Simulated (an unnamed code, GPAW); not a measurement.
# A 10-layer slab of Pt(110): converging a work function

Aim: the settings at which the work function of a 10-layer slab of Pt(110) stops moving.

Program: GPAW 26.7.0 and the unnamed code. Level of theory: unnamed-code plane waves; slab in vacuum with a dipole correction, relaxation; PAW set soft_1, in the first sound run; inputs show where later runs differ. Results are calculated unless marked as measured.

## (1) The starting structure

The cell holds 10 atoms: 10 Pt. Cell: a = 3.920 Å, b = 2.772 Å, c = 30.473 Å, α = 90.0°, β = 90.0°, γ = 90.0°. Vacuum lies along c.

## (2) Relaxing the atoms

Forces are removed first; all later runs use this geometry. The lowest 5 atoms are held at bulk positions and keep their forces.

File input.yaml:

```yaml
crystal:
  lattice:
    - [3.92, 0.0, 0.0]
    - [0.0, 2.7718585823, 0.0]
    - [0.0, 0.0, 30.4733636201]
  atoms:
    - { symbol: Pt, position: [0.5, 0.5, 0.2953398946] }
    - { symbol: Pt, position: [0.0, 0.0, 0.340819918] }
    - { symbol: Pt, position: [0.5, 0.5, 0.3862999415] }
    - { symbol: Pt, position: [0.0, 0.0, 0.4317799649] }
    - { symbol: Pt, position: [0.5, 0.5, 0.4772599883] }
    - { symbol: Pt, position: [0.0, 0.0, 0.5227400117] }
    - { symbol: Pt, position: [0.5, 0.5, 0.5682200351] }
    - { symbol: Pt, position: [0.0, 0.0, 0.6137000585] }
    - { symbol: Pt, position: [0.5, 0.5, 0.659180082] }
    - { symbol: Pt, position: [0.0, 0.0, 0.7046601054] }
kpoints:
  mp_grid: { grid: [8, 11, 1] }
hamiltonian:
  xc: pbe
  pseudopotentials: { kind: paw, paw: { folder: soft_1 } }
scf:
  occupations: { method: fermi_dirac, width: 0.1 }
efield:
  axis: 3
  dipole_correction: true
  ramp_width: 0.05
relax:
  f_tol: 0.02
  max_steps: 60
  constraints: [{ sites: [0, 1, 2, 3, 4] }]
output:
  write_potential: true
  write_density: true
  volumetric_format: npy
```

Launch:

```console
$ dft run input.yaml --threads 4 --pin off --max-ram 8192MiB --backend cpu --events-out ev --progress --plain --runs-dir out
```

Numbers of over 12 decimals in the logs are rounded to 6 here.

Log:

```text
Engine: dft, x86_64-unknown-linux-gnu
Pseudopotentials: kind: paw
Pseudopotential: Pt, paw, valence charge 18, recommended cutoff 420 eV (normal), soft_1/Pt.paw
Functional definition: PBE
  parameter kappa = 0.804
  parameter beta = 0.066725
  exchange = pbe_x(kappa = kappa, mu = beta*pi^2/3)
  correlation = pbe_c(beta = beta)
Crystal: 10 atoms, lattice volume = 331.114 Å³
Basis set: ecut = 420 eV, 6481 PW (Γ), exchange–correlation on 54×40×432 points (8 copies of the dense FFT grid, shifted against one another)
Bands: 108, of which v1, the nominal top of the filled ones, is band 90 counted from 1 (89 counted from 0)
Symmetry: 4 space group operations
k-points: 30 of 88
Non-local potential: Pt, projectors of the file, l = 0: 3, l = 1: 2, l = 2: 2, l = 3: 1
PAW form: soft (Blöchl's): semilocal exchange-correlation on the pseudo side does not see the compensation charge
PAW one-centre angular grid: Pt, 590 points (default); XC on 64 Gauss nodes
Initial density: superposition of atomic densities (neutral atoms: chi_scale 0, normalization atom)
Initial wavefunctions: pseudopotential atomic-orbital guess
Functional: x = pbe(κ = 0.804, μ = 0.219515), c = pbe(β = 0.066725)
SCF iter   1: F=—  HF=-125248.019071 eV  |F-HF|=—  |Δ(HF+E_count)|=         —  Δρ=6.09e-2  dr2=2.35e1  ethr=3.10e-3  p=0.000 e·Å  D=1.36e-13 V/Å  ΔV_dip=-0.00 eV  dr2_dipole=2.27e-7  V_vac-E_F(+/−)=4.62/4.62 eV  ⟨swp⟩=7.3  Hψ=12925  notcnv=0  defer=56
efield: sawtooth ramp at fractional position 0.9750 (placed from the atoms, in the widest stretch of the axis that holds none; the zero of the levels goes with the place), width 0.0500; the density the first Hamiltonian is built on has a dipole p = 0.000 e·Å; the dipole correction subtracts the counter field D = 1.36e-13 V/Å, which shifts the + side's vacuum level by -0.00 eV against the − side's; the planar-averaged density in the ramp window peaks in size at 3.2e-6 e/Å³
preconditioner: auto → LDOS  [metal: Δε(μ)=0.010 eV  Ē_g=7.449 eV  σ=0.100 eV  W_gap=0.03  n_scr=78 (ndim 8)  ℏωp=20.4 eV  f_vac=0.500  D(μ)=16.69/eV (n_scr^D=160)  β→1.0]
SCF iter   2: F=—  HF=-125247.464485 eV  |F-HF|=—  |Δ(HF+E_count)|=   5.55e-1  Δρ=4.98e-2  dr2=9.35e0  ethr=3.10e-3  p=0.000 e·Å  D=2.09e-4 V/Å  ΔV_dip=-0.01 eV  dr2_dipole=1.29e-4  V_vac-E_F(+/−)=5.07/5.08 eV  ⟨swp⟩=3.0  Hψ=8484  notcnv=0  defer=135
SCF iter   3: F=—  HF=-125244.732863 eV  |F-HF|=—  |Δ(HF+E_count)|=    2.73e0  Δρ=1.14e-2  dr2=1.19e0  ethr=3.10e-3  p=0.000 e·Å  D=3.85e-5 V/Å  ΔV_dip=-0.00 eV  dr2_dipole=6.25e-5  V_vac-E_F(+/−)=5.20/5.20 eV  ⟨swp⟩=2.1  Hψ=6321  notcnv=0  defer=162
SCF iter   4: F=—  HF=-125244.608100 eV  |F-HF|=—  |Δ(HF+E_count)|=   1.25e-1  Δρ=2.55e-3  dr2=1.13e-1  ethr=6.60e-4  p=-0.000 e·Å  D=-4.40e-5 V/Å  ΔV_dip=0.00 eV  dr2_dipole=3.85e-10  V_vac-E_F(+/−)=5.21/5.21 eV  ⟨swp⟩=2.3  Hψ=5327  notcnv=0  defer=159
SCF iter   5: F=—  HF=-125244.599116 eV  |F-HF|=—  |Δ(HF+E_count)|=   8.98e-3  Δρ=1.56e-3  dr2=2.13e-2  ethr=6.27e-5  p=0.000 e·Å  D=9.73e-6 V/Å  ΔV_dip=-0.00 eV  dr2_dipole=5.58e-6  V_vac-E_F(+/−)=5.27/5.27 eV  ⟨swp⟩=2.0  Hψ=4670  notcnv=0  defer=159
SCF iter   6: F=—  HF=-125244.598204 eV  |F-HF|=—  |Δ(HF+E_count)|=   9.12e-4  Δρ=6.65e-4  dr2=5.36e-3  ethr=1.19e-5  p=-0.000 e·Å  D=-5.36e-6 V/Å  ΔV_dip=0.00 eV  dr2_dipole=1.47e-8  V_vac-E_F(+/−)=5.27/5.27 eV  ⟨swp⟩=2.1  Hψ=4343  notcnv=0  defer=159
SCF iter   7: F=—  HF=-125244.598304 eV  |F-HF|=—  |Δ(HF+E_count)|=   1.00e-4  Δρ=3.03e-4  dr2=8.09e-4  ethr=2.98e-6  p=-0.000 e·Å  D=-1.76e-6 V/Å  ΔV_dip=0.00 eV  dr2_dipole=2.92e-7  V_vac-E_F(+/−)=5.28/5.28 eV  ⟨swp⟩=1.6  Hψ=3655  notcnv=0  defer=159
SCF iter   8: F=—  HF=-125244.598274 eV  |F-HF|=—  |Δ(HF+E_count)|=   2.99e-5  Δρ=8.88e-5  dr2=5.59e-5  ethr=4.49e-7  p=0.000 e·Å  D=1.42e-7 V/Å  ΔV_dip=-0.00 eV  dr2_dipole=7.80e-10  V_vac-E_F(+/−)=5.29/5.29 eV  ⟨swp⟩=2.0  Hψ=4261  notcnv=0  defer=159
SCF iter   9: F=—  HF=-125244.598272 eV  |F-HF|=—  |Δ(HF+E_count)|=   2.57e-6  Δρ=3.91e-5  dr2=1.06e-5  ethr=5.56e-9  p=0.000 e·Å  D=2.02e-7 V/Å  ΔV_dip=-0.00 eV  dr2_dipole=1.70e-9  V_vac-E_F(+/−)=5.29/5.29 eV  ⟨swp⟩=13.0  Hψ=31744  notcnv=0
SCF iter  10: F=-125244.598268 eV  HF=-125244.598272 eV  |F-HF|=3.69e-6  |Δ(HF+E_count)|=   4.84e-7  Δρ=1.94e-5  dr2=4.18e-6  ethr=5.56e-9  p=0.000 e·Å  D=1.46e-7 V/Å  ΔV_dip=-0.00 eV  dr2_dipole=7.97e-10  V_vac-E_F(+/−)=5.29/5.29 eV  ⟨swp⟩=11.3  Hψ=26176  notcnv=0
SCF 1 converged in 10 iterations: F = -125244.598268 eV  dr2 = 4.18e-6
  greatest PAW one-centre occupation: 1.000 electrons in one spin orbital (limit 2), on the Pt atom at site 2 (counted from 0), in its partial waves of l = 0
relax step   1: F+E_penalty+E_count = -125244.59826829 eV  Δ(F+E_penalty+E_count) = +0.000e0 eV  max|allowed force component| = 1.136e0 eV/Å  Δτ_max = 0.0000 Å  (10 SCF iters, dr2 threshold 1.00e-5 eV, accepted)
Initial density: handed on by an earlier stage of this run
Initial wavefunctions: those handed on with the density
iter 1 solved again at ethr=9.44e-4 eV; its pass at ethr=3.10e-3 eV (dr2=1.70e0 eV) is discarded
SCF iter   1: F=—  HF=-125244.729854 eV  |F-HF|=—  |Δ(HF+E_count)|=         —  Δρ=8.86e-3  dr2=1.54e0  ethr=9.44e-4  p=0.000 e·Å  D=1.44e-6 V/Å  ΔV_dip=-0.00 eV  dr2_dipole=5.49e-1  V_vac-E_F(+/−)=5.28/5.28 eV  ⟨swp⟩=1.1  Hψ=11047  notcnv=0  defer=153
efield: sawtooth ramp at fractional position 0.9750 (handed on by an earlier solve), width 0.0500; the density the first Hamiltonian is built on has a dipole p = 0.000 e·Å; the dipole correction subtracts the counter field D = 1.44e-6 V/Å, which shifts the + side's vacuum level by -0.00 eV against the − side's; the planar-averaged density in the ramp window peaks in size at 1.3e-5 e/Å³
preconditioner: auto → LDOS  [metal: Δε(μ)=0.019 eV  Ē_g=7.520 eV  σ=0.100 eV  W_gap=0.05  n_scr=78 (ndim 8)  ℏωp=20.4 eV  f_vac=0.499  D(μ)=18.28/eV (n_scr^D=186)  β→1.0]
SCF iter   2: F=—  HF=-125244.713166 eV  |F-HF|=—  |Δ(HF+E_count)|=   1.67e-2  Δρ=3.05e-3  dr2=4.79e-2  ethr=8.55e-4  p=-0.000 e·Å  D=-2.71e-4 V/Å  ΔV_dip=0.01 eV  dr2_dipole=2.09e-3  V_vac-E_F(+/−)=5.29/5.29 eV  ⟨swp⟩=2.1  Hψ=4214  notcnv=0  defer=153
SCF iter   3: F=—  HF=-125244.701838 eV  |F-HF|=—  |Δ(HF+E_count)|=   1.13e-2  Δρ=1.53e-3  dr2=4.75e-2  ethr=2.66e-5  p=0.000 e·Å  D=2.72e-4 V/Å  ΔV_dip=-0.01 eV  dr2_dipole=8.13e-3  V_vac-E_F(+/−)=5.28/5.28 eV  ⟨swp⟩=2.9  Hψ=6845  notcnv=0  defer=153
[...]
SCF iter   4: F=—  HF=-125244.712634 eV  |F-HF|=—  |Δ(HF+E_count)|=   4.84e-3  Δρ=4.26e-4  dr2=2.70e-3  ethr=3.50e-6  p=-0.002 e·Å  D=-9.15e-4 V/Å  ΔV_dip=0.03 eV  dr2_dipole=1.63e-5  V_vac-E_F(+/−)=5.31/5.29 eV  ⟨swp⟩=2.6  Hψ=6189  notcnv=0  defer=156
SCF iter   5: F=—  HF=-125244.712986 eV  |F-HF|=—  |Δ(HF+E_count)|=   3.51e-4  Δρ=2.82e-4  dr2=8.50e-4  ethr=4.63e-7  p=-0.002 e·Å  D=-1.01e-3 V/Å  ΔV_dip=0.03 eV  dr2_dipole=3.38e-5  V_vac-E_F(+/−)=5.32/5.29 eV  ⟨swp⟩=2.0  Hψ=4694  notcnv=0  defer=156
SCF iter   6: F=—  HF=-125244.712940 eV  |F-HF|=—  |Δ(HF+E_count)|=   4.56e-5  Δρ=6.47e-5  dr2=5.75e-5  ethr=1.46e-7  p=-0.002 e·Å  D=-1.09e-3 V/Å  ΔV_dip=0.03 eV  dr2_dipole=1.74e-6  V_vac-E_F(+/−)=5.32/5.29 eV  ⟨swp⟩=2.0  Hψ=4528  notcnv=0  defer=156
SCF iter   7: F=-125244.712933 eV  HF=-125244.712935 eV  |F-HF|=2.50e-6  |Δ(HF+E_count)|=   5.02e-6  Δρ=2.53e-5  dr2=3.61e-6  ethr=1.02e-9  p=-0.002 e·Å  D=-1.10e-3 V/Å  ΔV_dip=0.03 eV  dr2_dipole=1.63e-7  V_vac-E_F(+/−)=5.32/5.29 eV  ⟨swp⟩=10.7  Hψ=30471  notcnv=0
SCF 3 converged in 7 iterations: F = -125244.712933 eV  dr2 = 3.61e-6
relax step   3: F+E_penalty+E_count = -125244.71293275 eV  Δ(F+E_penalty+E_count) = -1.580e-2 eV  max|allowed force component| = 2.150e-2 eV/Å  Δτ_max = 0.1102 Å  (7 SCF iters, dr2 threshold 5.94e-6 eV, accepted)
SCF iter   1: F=—  HF=-125244.712694 eV  |F-HF|=—  |Δ(HF+E_count)|=         —  Δρ=4.49e-4  dr2=2.61e-3  ethr=2.01e-5  p=-0.002 e·Å  D=-1.10e-3 V/Å  ΔV_dip=0.03 eV  dr2_dipole=1.49e-3  V_vac-E_F(+/−)=5.32/5.28 eV  ⟨swp⟩=2.0  Hψ=5699  notcnv=0  defer=156
efield: sawtooth ramp at fractional position 0.9750 (handed on by an earlier solve), width 0.0500; the density the first Hamiltonian is built on has a dipole p = -0.002 e·Å; the dipole correction subtracts the counter field D = -1.10e-3 V/Å, which shifts the + side's vacuum level by +0.03 eV against the − side's; the planar-averaged density in the ramp window peaks in size at 1.3e-5 e/Å³
preconditioner: auto → LDOS  [metal: Δε(μ)=0.008 eV  Ē_g=7.480 eV  σ=0.100 eV  W_gap=0.02  n_scr=78 (ndim 8)  ℏωp=20.4 eV  f_vac=0.496  D(μ)=18.55/eV (n_scr^D=186)  β→1.0]
SCF iter   2: F=—  HF=-125244.712644 eV  |F-HF|=—  |Δ(HF+E_count)|=   5.04e-5  Δρ=1.88e-4  dr2=3.94e-4  ethr=1.45e-6  p=-0.002 e·Å  D=-1.11e-3 V/Å  ΔV_dip=0.03 eV  dr2_dipole=9.56e-5  V_vac-E_F(+/−)=5.32/5.29 eV  ⟨swp⟩=2.0  Hψ=5044  notcnv=0  defer=156
SCF iter   3: F=—  HF=-125244.712613 eV  |F-HF|=—  |Δ(HF+E_count)|=   3.09e-5  Δρ=1.49e-4  dr2=1.33e-4  ethr=2.19e-7  p=-0.002 e·Å  D=-9.00e-4 V/Å  ΔV_dip=0.03 eV  dr2_dipole=4.59e-6  V_vac-E_F(+/−)=5.31/5.29 eV  ⟨swp⟩=3.0  Hψ=6071  notcnv=0  defer=156
SCF iter   4: F=—  HF=-125244.712583 eV  |F-HF|=—  |Δ(HF+E_count)|=   3.03e-5  Δρ=2.15e-5  dr2=6.59e-6  ethr=7.41e-8  p=-0.002 e·Å  D=-9.87e-4 V/Å  ΔV_dip=0.03 eV  dr2_dipole=7.41e-8  V_vac-E_F(+/−)=5.32/5.29 eV  ⟨swp⟩=2.6  Hψ=5295  notcnv=0  defer=156
SCF iter   5: F=—  HF=-125244.713040 eV  |F-HF|=—  |Δ(HF+E_count)|=   4.57e-4  Δρ=1.47e-5  dr2=2.09e-6  ethr=3.66e-9  p=-0.002 e·Å  D=-9.83e-4 V/Å  ΔV_dip=0.03 eV  dr2_dipole=1.62e-9  V_vac-E_F(+/−)=5.32/5.29 eV  ⟨swp⟩=2.2  Hψ=4856  notcnv=0  defer=156
SCF iter   6: F=—  HF=-125244.713040 eV  |F-HF|=—  |Δ(HF+E_count)|=   2.40e-8  Δρ=5.18e-6  dr2=3.16e-7  ethr=1.16e-9  p=-0.002 e·Å  D=-9.82e-4 V/Å  ΔV_dip=0.03 eV  dr2_dipole=1.76e-9  V_vac-E_F(+/−)=5.32/5.29 eV  ⟨swp⟩=1.4  Hψ=3318  notcnv=0  defer=156
SCF iter   7: F=-125244.713040 eV  HF=-125244.713040 eV  |F-HF|=7.28e-11  |Δ(HF+E_count)|=   7.45e-9  Δρ=1.20e-6  dr2=1.28e-8  ethr=5.56e-11  p=-0.002 e·Å  D=-9.81e-4 V/Å  ΔV_dip=0.03 eV  dr2_dipole=1.36e-9  V_vac-E_F(+/−)=5.32/5.29 eV  ⟨swp⟩=10.8  Hψ=23553  notcnv=0
SCF 4 converged in 7 iterations: F = -125244.713040 eV  dr2 = 1.28e-8
relax step   4: F+E_penalty+E_count = -125244.71303996 eV  Δ(F+E_penalty+E_count) = -1.072e-4 eV  max|allowed force component| = 1.663e-3 eV/Å  Δτ_max = 0.0072 Å  (7 SCF iters, accepted)
NSCF: frozen V_eff on 30 k-points
the band table was solved once a step of the walk had ended and its energy, with any forces and stress, was formed, with the checks that follow a solve (16967 applications of the Hamiltonian). They found nothing against the state; the energy, forces and stress were not computed again (output.eigenvalues in the input reference)
WARN: The output density's exchange-correlation potential varies sharply where the density is thin. Do not read a vacuum level from v_tot or v_xc, or from such a field of the output density. On a cell that repeats whose density bears no net charge and no dipole along the vacuum's axis use v_es (v_loc + v_h of the components); under efield.dipole_correction with no amplitude use v_es + v_field, which holds any externa [...]
SCF converged after 7 iterations
Free energy (F): -125244.713040 eV
Harris-Foulkes:  -125244.713040 eV  (|F-HF|=7.28e-11)
Internal energy: -125244.120809 eV  (E = F + TS)
E sigma→0 (E₀):  -125244.416924 eV
Entropy (-TS):   -0.592231 eV (-59.223 meV/atom)
Fermi energy:    7.724626 eV
Dipole field:    D = -0.000943 V/Å  (p = -0.001725 e·Å, saw-weighted, corrected)
Work function:   Φ+ = 5.3145 eV   Φ− = 5.2858 eV
Levels:          The Fermi level and band energies are counted from a zero that moves with the ramp; work functions are not
--- Per-component energies (eV) ---
  E_band       = -4057.161097
  E_kinetic    = 5964.345325
  E_local      = -411659.911071  (includes V_loc(G=0)·N_el)
  E_nonlocal   = 2038.996879
  E_hartree    = 202741.027307
  E_xc         = -2318.771807
  E_vxc        = -2707.469336  (∫ρ·V_xc dr)
  E_paw        = -94838.507394  (= ΣΔE_a)
  E_vpaw       = -3175.166838  (= ΣTr[D̂ρ^β])
  E_aug_tail   = 0.011250  (compensation charges beyond the density's cutoff)
  E_efield     = 0.000001  (sawtooth field / dipole correction)
  E_vefield    = 0.011213  (∫n·V_field dr)
  E_ewald      = 172828.688702
  E_smearing   = -0.592231  (= −TS)
  E_closure    = 0.000000  (closes the sum)
  Σ components = -125244.713040   (vs F -125244.713040, Δ=0.00e0)
--- Forces (eV/Å), atoms counted from 1 ---
  atom   1  Pt     0.00000000     0.00000000     0.43434316
  atom   2  Pt     0.00000000     0.00000000    -1.13826054
  atom   3  Pt     0.00000000     0.00000000    -0.06781957
  atom   4  Pt     0.00000000     0.00000000     0.39322210
  atom   5  Pt     0.00000000     0.00000000     0.37944143
  atom   6  Pt     0.00000000     0.00000000     0.00166299
  atom   7  Pt     0.00000000     0.00000000    -0.00119907
  atom   8  Pt     0.00000000     0.00000000    -0.00136330
  atom   9  Pt     0.00000000     0.00000000    -0.00100832
  atom  10  Pt     0.00000000     0.00000000     0.00095835
  max |Σ_I F_I| component: 2.28e-5 eV/Å
--- Band table (eV; the first three rows and the last of 30) ---
  k-point 0: bands = [... 86 lower, 7.0565, 7.2772, 7.3988, 7.6666, 7.7571, 7.7591, 7.7612, 8.0869, ... 14 higher]
  k-point 1: bands = [... 86 lower, 7.0367, 7.3188, 7.3395, 7.4576, 7.5688, 7.6780, 7.8415, 8.0079, ... 14 higher]
  k-point 2: bands = [... 86 lower, 6.9946, 7.1545, 7.1552, 7.4094, 7.5243, 7.9725, 8.0117, 8.0963, ... 14 higher]
  k-point 29: bands = [... 86 lower, 7.7528, 7.7581, 7.9545, 7.9875, 8.4402, 8.4495, 9.8904, 9.9029, ... 14 higher]
--- Relaxed structure (4 steps of the walk, 4 accepted, 0 SCFs on fresh bases) ---
  F+E_penalty+E_count = -125244.71303996 eV   max|allowed force component| = 1.663e-3 eV/Å
  atoms:
    - { symbol: Pt, position: [0.5, 0.5, 0.2953398946] }
    - { symbol: Pt, position: [0.0, 0.0, 0.340819918] }
    - { symbol: Pt, position: [0.5, 0.5, 0.386300] }
    - { symbol: Pt, position: [0.0, 0.0, 0.4317799649] }
    - { symbol: Pt, position: [0.5, 0.5, 0.4772599883] }
    - { symbol: Pt, position: [0.0, 0.0, 0.524970] }
    - { symbol: Pt, position: [0.5, 0.5, 0.571321] }
    - { symbol: Pt, position: [0.0, 0.0, 0.617849] }
    - { symbol: Pt, position: [0.5, 0.5, 0.667700] }
    - { symbol: Pt, position: [0.0, 0.0, 0.708344] }
```

Wall time 2.8 min (4 threads of AMD EPYC 7R43, shared host); peak memory 1.4 GiB; 11 min of CPU time.

The steps of the relaxation:

```csv
step,energy less that of the first step (eV),largest force component (eV/Å)
1,0.0000,1.1359
2,-0.0989,0.3082
3,-0.1147,0.0215
4,-0.1148,0.0017
```

Forces are held to the 4 operations that the run works with; a distortion that breaks them can't arise in this run.

The atoms that moved most (Å):

| atom | dx | dy | dz | length |
| --- | --- | --- | --- | --- |
| Pt9 | 0.000 | 0.000 | 0.260 | 0.260 |
| Pt8 | 0.000 | 0.000 | 0.126 | 0.126 |
| Pt10 | 0.000 | 0.000 | 0.112 | 0.112 |
| Pt7 | 0.000 | 0.000 | 0.094 | 0.094 |
| Pt6 | 0.000 | 0.000 | 0.068 | 0.068 |

The relaxed structure:

```
Pt
1.0
     3.92000    0.00000    0.00000
     0.00000    2.77186    0.00000
     0.00000    0.00000   30.47336
Pt
10
Direct
  0.50000 0.50000 0.29534
  0.00000 0.00000 0.34082
  0.50000 0.50000 0.38630
  0.00000 0.00000 0.43178
  0.50000 0.50000 0.47726
  0.00000 0.00000 0.52497
  0.50000 0.50000 0.57132
  0.00000 0.00000 0.61785
  0.50000 0.50000 0.66770
  0.00000 0.00000 0.70834
```

Numbers from this step:

- free energy: -125244.7130 eV
- smearing term TS: 0.5922 eV
- symmetry operations: 4
- upper work function: 5.314 eV
- lower work function: 5.286 eV
- dipole along the normal: -0.001725 e·Å
- dipole field: -9.43e-4 V/Å
- vacuum level above: 13.04 eV
- vacuum level below: 13.01 eV

The electrostatic potential energy of an electron (with the applied field's), less the Fermi level, planar mean oscillates, so the rows of the table below give means over windows of 1.41 Å about each position, cut where the curve ends. Its maxima inside the range that stand out by 2 % of the span (Å: eV): 9.7: -9.97, 11.1: -10.6, 12.4: -10.6, 13.8: -10.5, 15.2: -9.02, 16.6: -9.86, 18.1: -9.77, 19.6: -7.69, 21.2: -13.0. Its minima: 9.0: -12.8, 10.4: -13.7, 11.7: -13.8, 13.1: -13.8, 14.5: -13.7, 15.9: -13.5, 17.4: -13.6, 18.8: -13.4, 20.5: -13.9, 21.4: -13.4.

Table of electrostatic potential energy of an electron (with the applied field's), less the Fermi level, planar mean by z; means over each step:

```csv
z (Å),"electrostatic potential energy of an electron (with the applied field's), less the Fermi level, planar mean (eV)"
0.70,5.29
2.11,5.29
3.52,5.29
4.93,5.28
6.34,5.23
7.75,2.48
9.16,-10.7
10.57,-12.0
11.98,-12.2
13.39,-12.1
14.80,-11.5
16.21,-11.7
17.62,-11.7
19.03,-11.0
20.44,-12.6
21.85,-8.52
23.26,4.54
24.67,5.30
26.08,5.31
27.49,5.32
28.90,5.32
30.31,5.31
```

The valence density, planar mean oscillates, so the rows of the table below give means over windows of 1.41 Å about each position, cut where the curve ends. Its maxima inside the range that stand out by 2 % of the span (Å: e/Å³): 9.0: 1.47, 10.4: 1.52, 11.7: 1.51, 13.1: 1.52, 14.5: 1.52, 15.9: 1.50, 17.4: 1.51, 18.8: 1.49, 20.3: 1.53, 21.6: 1.49. Its minima: 9.7: 0.842, 11.1: 0.849, 12.4: 0.840, 13.8: 0.832, 15.2: 0.737, 16.6: 0.805, 18.1: 0.799, 19.6: 0.655, 21.0: 1.09.

Valence density, planar mean against z; means over each step:

z (Å), valence density, planar mean (e/Å³) and a bar:
```
     4.93       0.00 
     6.34       0.00 
     7.75       0.15 ####
     9.16       1.14 ############################
    10.57       1.19 #############################
    11.98       1.19 #############################
    13.39       1.19 #############################
    14.80       1.15 ############################
    16.21       1.17 ############################
    17.62       1.17 ############################
    19.03       1.12 ###########################
    20.44       1.24 ##############################
    21.85       0.99 ########################
    23.26       0.04 #
    24.67       0.00 
    26.08       0.00
```

The relaxation lowered the energy of the cell by 0.115 eV.

(Continued in part 2 of 2.)

[Logs are printed without paths, hosts, clocks, repeated set-up lines and the standing remarks that a program may print on its own settings, such as how far it seeks lower states.]

[Hosts, paths, dates, database ids (printed as entryN), source tags and the programs' standing remarks are cut or masked in the printed files.]
